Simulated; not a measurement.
## LaSb (model cell, started as wurtzite): phonons and vibrational spectra

Wanted: vibrations and spectra of LaSb (model cell, started as wurtzite); the cell is already relaxed. After the zone centre comes a 2×2×1 q mesh on a 10×10×6 k mesh.

Program: an electronic-structure code. Level of theory: DFT PBEsol, scalar-relativistic, plane waves, PAW. Results are calculated unless marked as measured.

The structure was built from a prototype and need not be the compound's stable phase.

## (1) Set-up

The structure is hexagonal, space group P6_3/mmc (No. 194). The conventional cell has a = 5.483 Å, b = 5.483 Å, c = 6.398 Å, α = 90.00°, β = 90.00°, γ = 120.00°. Nearest to La lie 5 Sb at 3.17 to 3.20 Å. Nearest to Sb lie 5 La at 3.17 to 3.20 Å. Farther neighbours are not listed.

## (2) Modes at Γ

The cell comes from relaxations at this level that are not shown. The zone centre comes first: it holds the modes that light can see, as far as symmetry allows. No field response is asked, since the mesh shows no gap.

input.yaml reads:

```yaml
crystal:
  lattice:
    - [5.482900614, 0.0, 0.0]
    - [-2.741450307, 4.7483312181, 0.0]
    - [0.0, 0.0, 6.3975102087]
  atoms:
    - { symbol: La, position: [0.3333333333, 0.6666666667, -0.0625] }
    - { symbol: La, position: [0.6666666667, 0.3333333333, 0.4375] }
    - { symbol: Sb, position: [0.3333333333, 0.6666666667, 0.4375] }
    - { symbol: Sb, position: [0.6666666667, 0.3333333333, 0.9375] }
kpoints:
  mp_grid: { grid: [10, 10, 6] }
hamiltonian:
  xc: pbesol
scf:
  occupations: { method: methfessel_paxton, width: 0.15 }
output:
  eigenvalues: true
phonons:
  method: dfpt
```

Launch:

```
$ dft run input.yaml --threads 4 --pin off --max-ram 7168MiB --backend cpu --events-out ev --progress --plain --runs-dir out
```

Numbers of over 12 decimals in the logs are rounded to 6 here.

What it wrote:

```text
zone centre: on kpoints.mp_grid the ground state, and the responses unless they are solved on pairs of k-points, stand on 124 of the mesh's 600 k-points, reduced under 4 symmetry operations, with k and −k counted as one. Each operation leaves every solved displacement unchanged or reverses it
Engine: dft, aarch64-unknown-linux-gnu
Pseudopotentials: kind: paw
Pseudopotential: La, paw, valence charge 11, recommended cutoff 420 eV (normal), La.paw
Pseudopotential: Sb, paw, valence charge 15, recommended cutoff 420 eV (normal), Sb.paw
Functional definition: PBEsol
  exchange = pbesol_x
  correlation = pbesol_c
Crystal: 4 atoms, lattice volume = 166.557 Å³
Basis set: ecut = 420 eV, 3231 PW (Γ), exchange–correlation on 80×80×96 points (8 copies of the dense FFT grid, shifted against one another)
Bands: 32, of which v1, the nominal top of the filled ones, is band 26 counted from 1 (25 counted from 0)
Symmetry: 24 space group operations
k-points: 124 of 600 (irreducible under 4 space group operations, time reversal used)
Non-local potential: La, projectors of the file, l = 0: 3, l = 1: 2, l = 2: 2, l = 3: 3
Non-local potential: Sb, projectors of the file, l = 0: 2, l = 1: 2, l = 2: 2, l = 3: 2
PAW form: soft (Blöchl's): semilocal exchange-correlation on the pseudo side does not see the compensation charge
PAW frozen core: La, regenerated for the run's functional, and the local potential with it (the file was generated under x = pbe(κ = 0.804, μ = 0.219515), c = pbe(β = 0.066725))
PAW frozen core: Sb, regenerated for the run's functional, and the local potential with it (the file was generated under x = pbe(κ = 0.804, μ = 0.219515), c = pbe(β = 0.066725))
PAW one-centre angular grid: La, 590 points (default); XC on 64 Gauss nodes
PAW one-centre angular grid: Sb, 590 points (default); XC on 64 Gauss nodes
Initial density: superposition of atomic densities (neutral atoms: chi_scale 0, normalization atom), corrected by the library's trained network
Initial wavefunctions: pseudopotential atomic-orbital guess
Functional: x = pbesol(κ = 0.804, μ = 0.123457), c = pbesol(β = 0.046)
SCF iter   1: F=—  HF=-25142.539112 eV  |F-HF|=—  |Δ(HF+E_count)|=         —  Δρ=2.48e-3  dr2=1.36e-2  ethr=1.77e-3  ⟨swp⟩=6.8  Hψ=16797  notcnv=0
preconditioner: auto → Kerker (q_TF=auto, 2.247 Å⁻¹)  [metal: Δε(μ)=0.095 eV  Ē_g=4.700 eV  σ=0.150 eV  W_gap=0.44  n_scr=22 (ndim 8)  ℏωp=11.5 eV  f_vac=0.110  D(μ)=0.28/eV (n_scr^D=0)]
SCF iter   2: F=—  HF=-25142.533365 eV  |F-HF|=—  |Δ(HF+E_count)|=   5.75e-3  S|Δr|=    0.00e0  Δρ=1.65e-3  dr2=7.68e-3  ethr=2.62e-5  ⟨swp⟩=2.2  Hψ=7787  notcnv=0  defer=7
SCF iter   3: F=—  HF=-25142.533296 eV  |F-HF|=—  |Δ(HF+E_count)|=   6.90e-5  S|Δr|=    0.00e0  Δρ=7.35e-4  dr2=1.01e-3  ethr=1.48e-5  ⟨swp⟩=2.0  Hψ=6812  notcnv=0  defer=7
SCF iter   4: F=—  HF=-25142.533129 eV  |F-HF|=—  |Δ(HF+E_count)|=   1.66e-4  S|Δr|=    0.00e0  Δρ=2.64e-4  dr2=4.48e-4  ethr=1.94e-6  ⟨swp⟩=2.0  Hψ=6812  notcnv=0  defer=7
SCF iter   5: F=—  HF=-25142.533255 eV  |F-HF|=—  |Δ(HF+E_count)|=   1.26e-4  S|Δr|=    0.00e0  Δρ=1.63e-4  dr2=1.91e-4  ethr=8.61e-7  ⟨swp⟩=2.0  Hψ=4637  notcnv=0  defer=7
SCF iter   6: F=—  HF=-25142.533332 eV  |F-HF|=—  |Δ(HF+E_count)|=   7.65e-5  S|Δr|=    0.00e0  Δρ=6.94e-5  dr2=2.32e-5  ethr=3.68e-7  ⟨swp⟩=2.0  Hψ=4754  notcnv=0  defer=7
SCF iter   7: F=—  HF=-25142.533342 eV  |F-HF|=—  |Δ(HF+E_count)|=   9.96e-6  S|Δr|=    0.00e0  Δρ=1.59e-5  dr2=7.08e-7  ethr=4.46e-8  ⟨swp⟩=2.0  Hψ=5851  notcnv=0  defer=7
SCF iter   8: F=—  HF=-25142.533387 eV  |F-HF|=—  |Δ(HF+E_count)|=   4.48e-5  S|Δr|=    0.00e0  Δρ=2.95e-6  dr2=3.01e-8  ethr=1.36e-9  ⟨swp⟩=2.1  Hψ=6907  notcnv=0  defer=49
SCF iter   9: F=—  HF=-25142.533387 eV  |F-HF|=—  |Δ(HF+E_count)|=   1.41e-8  S|Δr|=    0.00e0  Δρ=8.61e-7  dr2=1.22e-9  ethr=5.78e-11  ⟨swp⟩=2.1  Hψ=6701  notcnv=0  defer=66
SCF iter  10: F=—  HF=-25142.533387 eV  |F-HF|=—  |Δ(HF+E_count)|=   1.83e-9  S|Δr|=    0.00e0  Δρ=2.49e-7  dr2=1.85e-10  ethr=2.35e-12  ⟨swp⟩=2.1  Hψ=6027  notcnv=0  defer=68
SCF iter  11: F=-25142.533387 eV  HF=-25142.533387 eV  |F-HF|=1.09e-11  |Δ(HF+E_count)|=  3.13e-10  S|Δr|=    0.00e0  Δρ=5.71e-8  dr2=6.42e-12  ethr=1.00e-12  ⟨swp⟩=15.6  Hψ=27018  notcnv=0
SCF 1 converged in 11 iterations: F = -25142.533387 eV  dr2 = 6.42e-12
  greatest PAW one-centre occupation: 0.996 electrons in one spin orbital (limit 2), on the Sb atom at site 3 (counted from 0), in its partial waves of l = 2
DFPT response loops at Γ: preconditioner auto → Kerker (q_TF=auto, 2.247 Å⁻¹) (partly filled bands, converged f_vac=0.100); β = 1.00, the filter's whole step (`scf.mixing.beta` (0.50) is not read by the response loops under this deck's `scf.mixing.preconditioner`; to damp them name `kerker` or `kerker_dos`, under which they read `scf.mixing.beta`, and type it under 1.00, their step now; both keys bind the ground state too); Broyden in place of MSR1
SCF converged after 11 iterations
Stability not checked: this state was not tested for a lower state beside it, because cold or Methfessel-Paxton smearing, or corrected tetrahedra, fill the levels in a way that the test cannot read (fill_not_monotonic; see scf.lower_state_search)
Free energy (F): -25142.533387 eV
Harris-Foulkes:  -25142.533387 eV  (|F-HF|=1.09e-11)
Internal energy: -25142.533414 eV  (E = F + TS)
E sigma→0 (E₀):  -25142.533393 eV
Entropy (-TS):   0.000028 eV (0.007 meV/atom)
Fermi energy:    7.284459 eV
--- Per-component energies (eV) ---
  E_band       = -553.905565
  E_kinetic    = 799.515354
  E_local      = -4984.457374  (includes V_loc(G=0)·N_el)
  E_nonlocal   = 925.060540
  E_hartree    = 2158.655214
  E_xc         = -550.769458
  E_vxc        = -486.591673  (∫ρ·V_xc dr)
  E_paw        = -19660.349695  (= ΣΔE_a)
  E_vpaw       = -1124.742888  (= ΣTr[D̂ρ^β])
  E_aug_tail   = -0.000004  (compensation charges beyond the density's cutoff)
  E_ewald      = -3831.190724
  E_core_change = 1.002733  (= ΣΔE_core)
  E_smearing   = 0.000028  (= −TS)
  E_closure    = 0.000000  (closes the sum)
  Σ components = -25142.533387   (vs F -25142.533387, Δ=0.00e0)
--- Band table (eV; the first three rows and the last of 124) ---
  k-point 0: bands = [... 22 lower, 5.7121, 5.7121, 6.0707, 7.4159, 8.0649, 8.0649, 8.5303, 9.0147, ... 2 higher]
  k-point 1: bands = [... 22 lower, 5.6445, 5.6445, 5.7518, 6.7328, 8.2615, 8.2615, 8.5814, 9.0265, ... 2 higher]
  k-point 2: bands = [... 22 lower, 5.5312, 5.5346, 5.5346, 5.7214, 8.6639, 8.6639, 8.7135, 8.9945, ... 2 higher]
  k-point 123: bands = [... 22 lower, 5.8467, 5.8467, 6.0474, 6.0474, 8.5789, 8.5789, 8.9045, 8.9045, ... 2 higher]
--- Phonons (Γ-DFPT): 4 representative perturbations + reference, on 124 of 600 k-points (Σ response iterations 12) ---
  k mesh reduced under 4 symmetry operations, with k and −k counted as one. Each operation leaves every solved displacement unchanged or reverses it
  ASR residual: 6.268e-5 → 0.000e0 eV/Å²; symmetrization residual: 3.047e-5 eV/Å²
  ASR residual per site (eV/Å²): 1.13e-5 1.13e-5 6.27e-5 6.27e-5
  Γ frequencies (cm⁻¹): 0.00 0.00 0.00 58.09 58.09 72.76 116.15 132.96 132.96 133.82 133.82 138.82
  non-analytic LO–TO correction: not included (Born effective charges unavailable; polar crystals: no LO–TO splitting at Γ)
```

Run time: 1.8 min. Hardware: 4 threads of Arm Neoverse V1, shared host; peak memory 2.7 GiB.

In the SCF lines HF is the Harris–Foulkes energy and dr2 the Hartree energy of the density residual, in eV; the loop may stop once dr2 is under the threshold and the program's other checks hold. Hψ counts applications of the Hamiltonian.

Numbers from this step:

```yaml
volume_per_atom: 41.64 Å³
gap_on_the_k_mesh: 0 eV
sum_rule_residual_before_enforcement: 6.27e-5 eV/Å²
point_group: 6/mmm
highest_optical_mode_at_the_zone_centre_no_lo_to_term: 138.8 cm⁻¹
lowest_optical_zone_centre_mode: 58.09 cm⁻¹
```

Patterns of degenerate modes are one choice out of their space. Modes at Γ, with each element's share of the kinetic energy:

| mode | frequency (cm⁻¹) | symmetry | La % | Sb % |
| --- | --- | --- | --- | --- |
| 1 | 0.0 | acoustic | 53 | 47 |
| 2 | 0.0 | acoustic | 53 | 47 |
| 3 | 0.0 | acoustic | 53 | 47 |
| 4 | 58.1 | E2g | 45 | 55 |
| 5 | 58.1 | E2g | 45 | 55 |
| 6 | 72.8 | B1g | 41 | 59 |
| 7 | 116.2 | A2u | 47 | 53 |
| 8 | 133.0 | E2g | 55 | 45 |
| 9 | 133.0 | E2g | 55 | 45 |
| 10 | 133.8 | E1u | 47 | 53 |
| 11 | 133.8 | E1u | 47 | 53 |
| 12 | 138.8 | B1g | 59 | 41 |

Displacements in mode 5 (58.1 cm⁻¹), the largest set to 1:
```
La1 -0.84  0.00  0.00
La2  0.84  0.00  0.00
Sb3  1.00  0.00  0.00
Sb4 -1.00  0.00  0.00
```

Displacements in mode 9 (133.0 cm⁻¹), the largest set to 1:
```
La1  1.00  0.00  0.00
La2 -1.00  0.00  0.00
Sb3  0.96  0.00  0.00
Sb4 -0.96  0.00  0.00
```

Before it was imposed, the acoustic sum rule was missed by 6.3e-5 eV/Å². Small misses are needed for a sound result but don't prove that mesh and cutoff are converged. The lowest optical mode is real, 58.1 cm⁻¹.

## (3) Phonons on a q mesh

The mesh has a single point along some directions, so zone-edge points there are not solved. Linear response on a 2×2×1 q mesh gives force constants as far as a supercell of that size would.

Edit input.yaml of step 2 so:

```diff
@@ -20 +20,9 @@
   method: dfpt
+  qmesh: [2, 2, 1]
+  temperatures: { t_max: 1000, t_step: 50 }
+  qpath:
+    path:
+      - [[0.0, 0.0, 0.0], [0.5, 0.0, 0.0], [0.33333333, 0.33333333, 0.0], [0.0, 0.0, 0.0], [0.0, 0.0, 0.5], [0.5, 0.0, 0.5], [0.33333333, 0.33333333, 0.5], [0.0, 0.0, 0.5]]
+      - [[0.5, 0.0, 0.5], [0.5, 0.0, 0.0]]
+      - [[0.33333333, 0.33333333, 0.5], [0.33333333, 0.33333333, 0.0]]
+    npoints: 10
```

What it wrote:

```text
[...]
Crystal: 4 atoms, lattice volume = 166.557 Å³
Basis set: ecut = 420 eV, 3231 PW (Γ), exchange–correlation on 80×80×96 points (8 copies of the dense FFT grid, shifted against one another)
Bands: 32, of which v1, the nominal top of the filled ones, is band 26 counted from 1 (25 counted from 0)
Symmetry: 24 space group operations
k-points: 56 of 600
[...]
SCF iter   1: F=—  HF=-25142.538676 eV  |F-HF|=—  |Δ(HF+E_count)|=         —  Δρ=2.48e-3  dr2=1.36e-2  ethr=1.77e-3  ⟨swp⟩=6.8  Hψ=7596  notcnv=0
[...]
SCF iter  11: F=-25142.533387 eV  HF=-25142.533387 eV  |F-HF|=1.46e-11  |Δ(HF+E_count)|=  3.06e-10  S|Δr|=    0.00e0  Δρ=5.88e-8  dr2=6.89e-12  ethr=1.00e-12  ⟨swp⟩=15.2  Hψ=12008  notcnv=0
SCF 1 converged in 11 iterations: F = -25142.533387 eV  dr2 = 6.89e-12
[...]
phonons: the bands overlap, so this run is a metal and interpolates without the dipole-dipole term. If the crystal is really an insulator or semiconductor, its LO-TO splitting is missing
NSCF: frozen V_eff on 56 k-points
WARN: eigensolver did not converge in 13 slots of this pass, the one above among them; of largest residual over every band (k=4): 1 band(s) unlocked (lowest unlocked band 31, counted from 0; max residual 2.89e-3 eV among the unlocked bands, 2.89e-3 eV over every band); of lowest unlocked band (k=0): band 31
[...]
DFPT response loops at q = (0, 0, 0) (fractional): preconditioner auto → Kerker (q_TF=auto, 2.247 Å⁻¹) (partly filled bands, converged f_vac=0.100); β = 1.00, the filter's whole step (`scf.mixing.beta` (0.50) is not read by the response loops under this deck's `scf.mixing.preconditioner`; to damp them name `kerker` or `kerker_dos`, under which they read `scf.mixing.beta`, and type it under 1.00, their step now; both keys bind the ground state too); Broyden in place of MSR1
[...]
SCF converged after 11 iterations
[...]
Free energy (F): -25142.533387 eV
[...]
Internal energy: -25142.533414 eV  (E = F + TS)
E sigma→0 (E₀):  -25142.533393 eV
Entropy (-TS):   0.000028 eV (0.007 meV/atom)
Fermi energy:    7.284459 eV
[...]
--- Band table (eV; the first three rows and the last of 56) ---
  k-point 0: bands = [... 22 lower, 5.7121, 5.7121, 6.0707, 7.4159, 8.0649, 8.0649, 8.5303, 9.0147, ... 2 higher]
  k-point 1: bands = [... 22 lower, 5.6445, 5.6445, 5.7518, 6.7328, 8.2615, 8.2615, 8.5814, 9.0265, ... 2 higher]
  k-point 2: bands = [... 22 lower, 5.5312, 5.5346, 5.5346, 5.7214, 8.6639, 8.6639, 8.7135, 8.9945, ... 2 higher]
  k-point 55: bands = [... 22 lower, 5.9223, 5.9223, 6.0287, 6.0287, 8.4236, 8.4236, 8.9038, 8.9038, ... 2 higher]
--- Phonons (Γ-DFPT): 4 representative perturbations + reference (Σ response iterations 12) ---
  ASR residual: 6.507e-5 → 0.000e0 eV/Å²; symmetrization residual: 2.992e-5 eV/Å²
  ASR residual per site (eV/Å²): 1.11e-5 1.11e-5 6.51e-5 6.51e-5
[...]
--- Phonons (arbitrary-q DFPT): 2 irreducible q on the 2×2×1 mesh ---
  q = [0.0000, 0.0000, 0.0000] (star 1, of the zone-centre solve; hermiticity 1.18e-5, symmetrization 1.13e-12): -0.00 0.00 0.00 58.09 58.09 72.76 116.15 132.96 132.96 133.82 133.82 138.82
  q = [0.0000, -0.5000, 0.0000] (star 3, 6 solved perturbations on 124 of 600 k-point pairs; hermiticity 6.15e-6, symmetrization 2.66e-11): 2.27 44.03 60.73 61.17 88.51 110.30 116.61 127.74 133.74 134.75 137.31 137.56
  sum rule: each row above includes the acoustic sum rule's correction from the zone centre's row sums; it moved no ω² by more than (0.38 cm⁻¹)²
  mesh force constants: q→R imaginary residual 1.26e-17; ASR residual 6.507e-5 → 0.000e0 eV/Å²; symmetrization residual 6.217e-15 eV/Å²
  interpolated dispersion: 93 rows × 12 modes
  density of states and harmonic sums: on the 14×14×10 q-mesh, interpolated from the force constants of a 2×2×1 supercell (no non-analytic term)
  largest difference from the sums on the solved wave vectors: F 2.01e-2 eV, S 1.13e-4 and C_V 6.45e-5 eV/K
  zero-point energy: 0.072306 eV/cell   skipped modes (ω ≤ 0): 3   left out of the sums: 1.28e-4 of the cell's modes: C_V's classical limit lies that fraction below 3 k_B per atom; for a crystal, a wire or a layer, F and S can be off by more, and a phonons.interpolated_qmesh denser along its periods is the remedy for the sampling
```

It took 3.7 min on 4 threads; peak memory 2.1 GiB.

Numbers from this step:

```yaml
sum_rule_residual_before_enforcement: 6.51e-5 eV/Å²
lowest_mode_on_the_q_mesh_acoustic_modes_at_gamma_apart: 2.27 cm⁻¹
highest_frequency_at_a_solved_wavevector_no_lo_to_term_at_gamma: 138.8 cm⁻¹
```

Frequencies (cm⁻¹) solved at each irreducible wavevector; negative means imaginary. Frequencies by wavevector, by row:

| q in reciprocal lattice units | star | mode 1 | mode 2 | mode 3 | mode 4 | mode 10 | mode 11 | mode 12 |
| --- | --- | --- | --- | --- | --- | --- | --- | --- |
| 0 0 0 | 1 | 0 | 0 | 0 | 58.1 | 133.8 | 133.8 | 138.8 |
| 0 -0.5 0 | 3 | 2.3 | 44 | 60.7 | 61.2 | 134.8 | 137.3 | 137.6 |

Symmetry leaves 2 wavevectors to solve. The lowest mode among them, the acoustic zeros apart, lies at q = (0, -0.5, 0) and is real, 2.3 cm⁻¹.

## (4) Another isotope

An isotope changes the mass and not the force constants, so no new electronic calculation is needed; the shifts show which modes move this element.

The same force constants with the mass of Sb changed from 121.760 to 122.904 u (phonopy, no LO-TO term). Both lists are sorted by frequency; levels can cross, so a row need not hold one and the same mode. Modes under 3 cm⁻¹ are left out. Isotope shifts, by row:

| q | rank | natural mass (cm⁻¹) | changed mass (cm⁻¹) |
| --- | --- | --- | --- |
| 0 0 0 | 4 | 58.09 | 57.94 |
| 0 0 0 | 5 | 58.09 | 57.94 |
| 0 0 0 | 6 | 72.76 | 72.56 |
| 0 0 0 | 7 | 116.2 | 115.9 |
| 0 0 0 | 8 | 133 | 132.7 |
| 0 0 0 | 9 | 133 | 132.7 |
| 0 0 0 | 10 | 133.8 | 133.5 |
| 0 0 0 | 11 | 133.8 | 133.5 |
| 0 0 0 | 12 | 138.8 | 138.6 |
| 0 -0.5 0 | 2 | 44.03 | 43.93 |
| 0 -0.5 0 | 3 | 60.73 | 60.58 |
| 0 -0.5 0 | 4 | 61.17 | 61 |
| 0 -0.5 0 | 5 | 88.51 | 88.29 |
| 0 -0.5 0 | 6 | 110.3 | 109.9 |
| 0 -0.5 0 | 7 | 116.6 | 116.5 |
| 0 -0.5 0 | 8 | 127.7 | 127.5 |
| 0 -0.5 0 | 9 | 133.7 | 133.5 |
| 0 -0.5 0 | 10 | 134.8 | 134.5 |
| 0 -0.5 0 | 11 | 137.3 | 137 |
| 0 -0.5 0 | 12 | 137.6 | 137.3 |

A mode of this element alone would shift by -0.47 %. The highest zone-centre frequency without the field goes from 138.8 to 138.6 cm⁻¹ (-0.2 %). The product of the frequency ratios over all optical modes at Γ is 0.979; the product rule, (m/m′)^(3k/2) (M′/M)^(3/2) with k = 2 such atoms and M the mass of the cell, gives 0.979.

## (5) What came out

```yaml
space_group_within_0p01_a: P6_3/mmc
volume_per_atom: 41.6 Å³
electronic_character: no gap on this mesh
highest_optical_mode_at_the_zone_centre_no_lo_to_term: 139 cm⁻¹
lowest_optical_zone_centre_mode: 58.1 cm⁻¹
lowest_mode_on_the_q_mesh_acoustic_modes_at_gamma_apart: 2.3 cm⁻¹
imaginary_modes_on_the_2x2x1_q_mesh: none
```

What this shows: The structure is a minimum as far as tested: no mode is imaginary at the 2 irreducible wavevectors of the 2×2×1 mesh, and the softest away from the acoustic zeros lies at 2 cm⁻¹. The optical modes at Γ span 58 to 139 cm⁻¹. The q mesh is too sparse to interpolate, so only the solved wavevectors are given. The relaxed cell left the space group of the starting entry, even within 0.1 Å, so it may not be the phase that the entry, or a measurement on it, describes. With no gap, or one that is small against the smearing, the frequencies hang on the k mesh and the smearing, most of all near Kohn anomalies. A semilocal functional can close a gap that the real compound would have, so the metallic treatment may be an artefact of the level. Spin-orbit coupling is left out, which can matter for the heavy elements here. A phonon run warned that its eigensolver left some bands unconverged in a pass. The starting cell was built on a prototype and not taken from a measurement, so the phase need not exist. These are harmonic frequencies at zero temperature: anharmonic shifts, linewidths and thermal expansion are left out.

[Logs are printed without paths, hosts, clocks, repeated set-up lines and the standing remarks that a program may print on its own settings, such as how far it seeks lower states.]

[Hosts, paths, dates, database ids (printed as entryN), source tags and the programs' standing remarks are cut or masked in the printed files.]
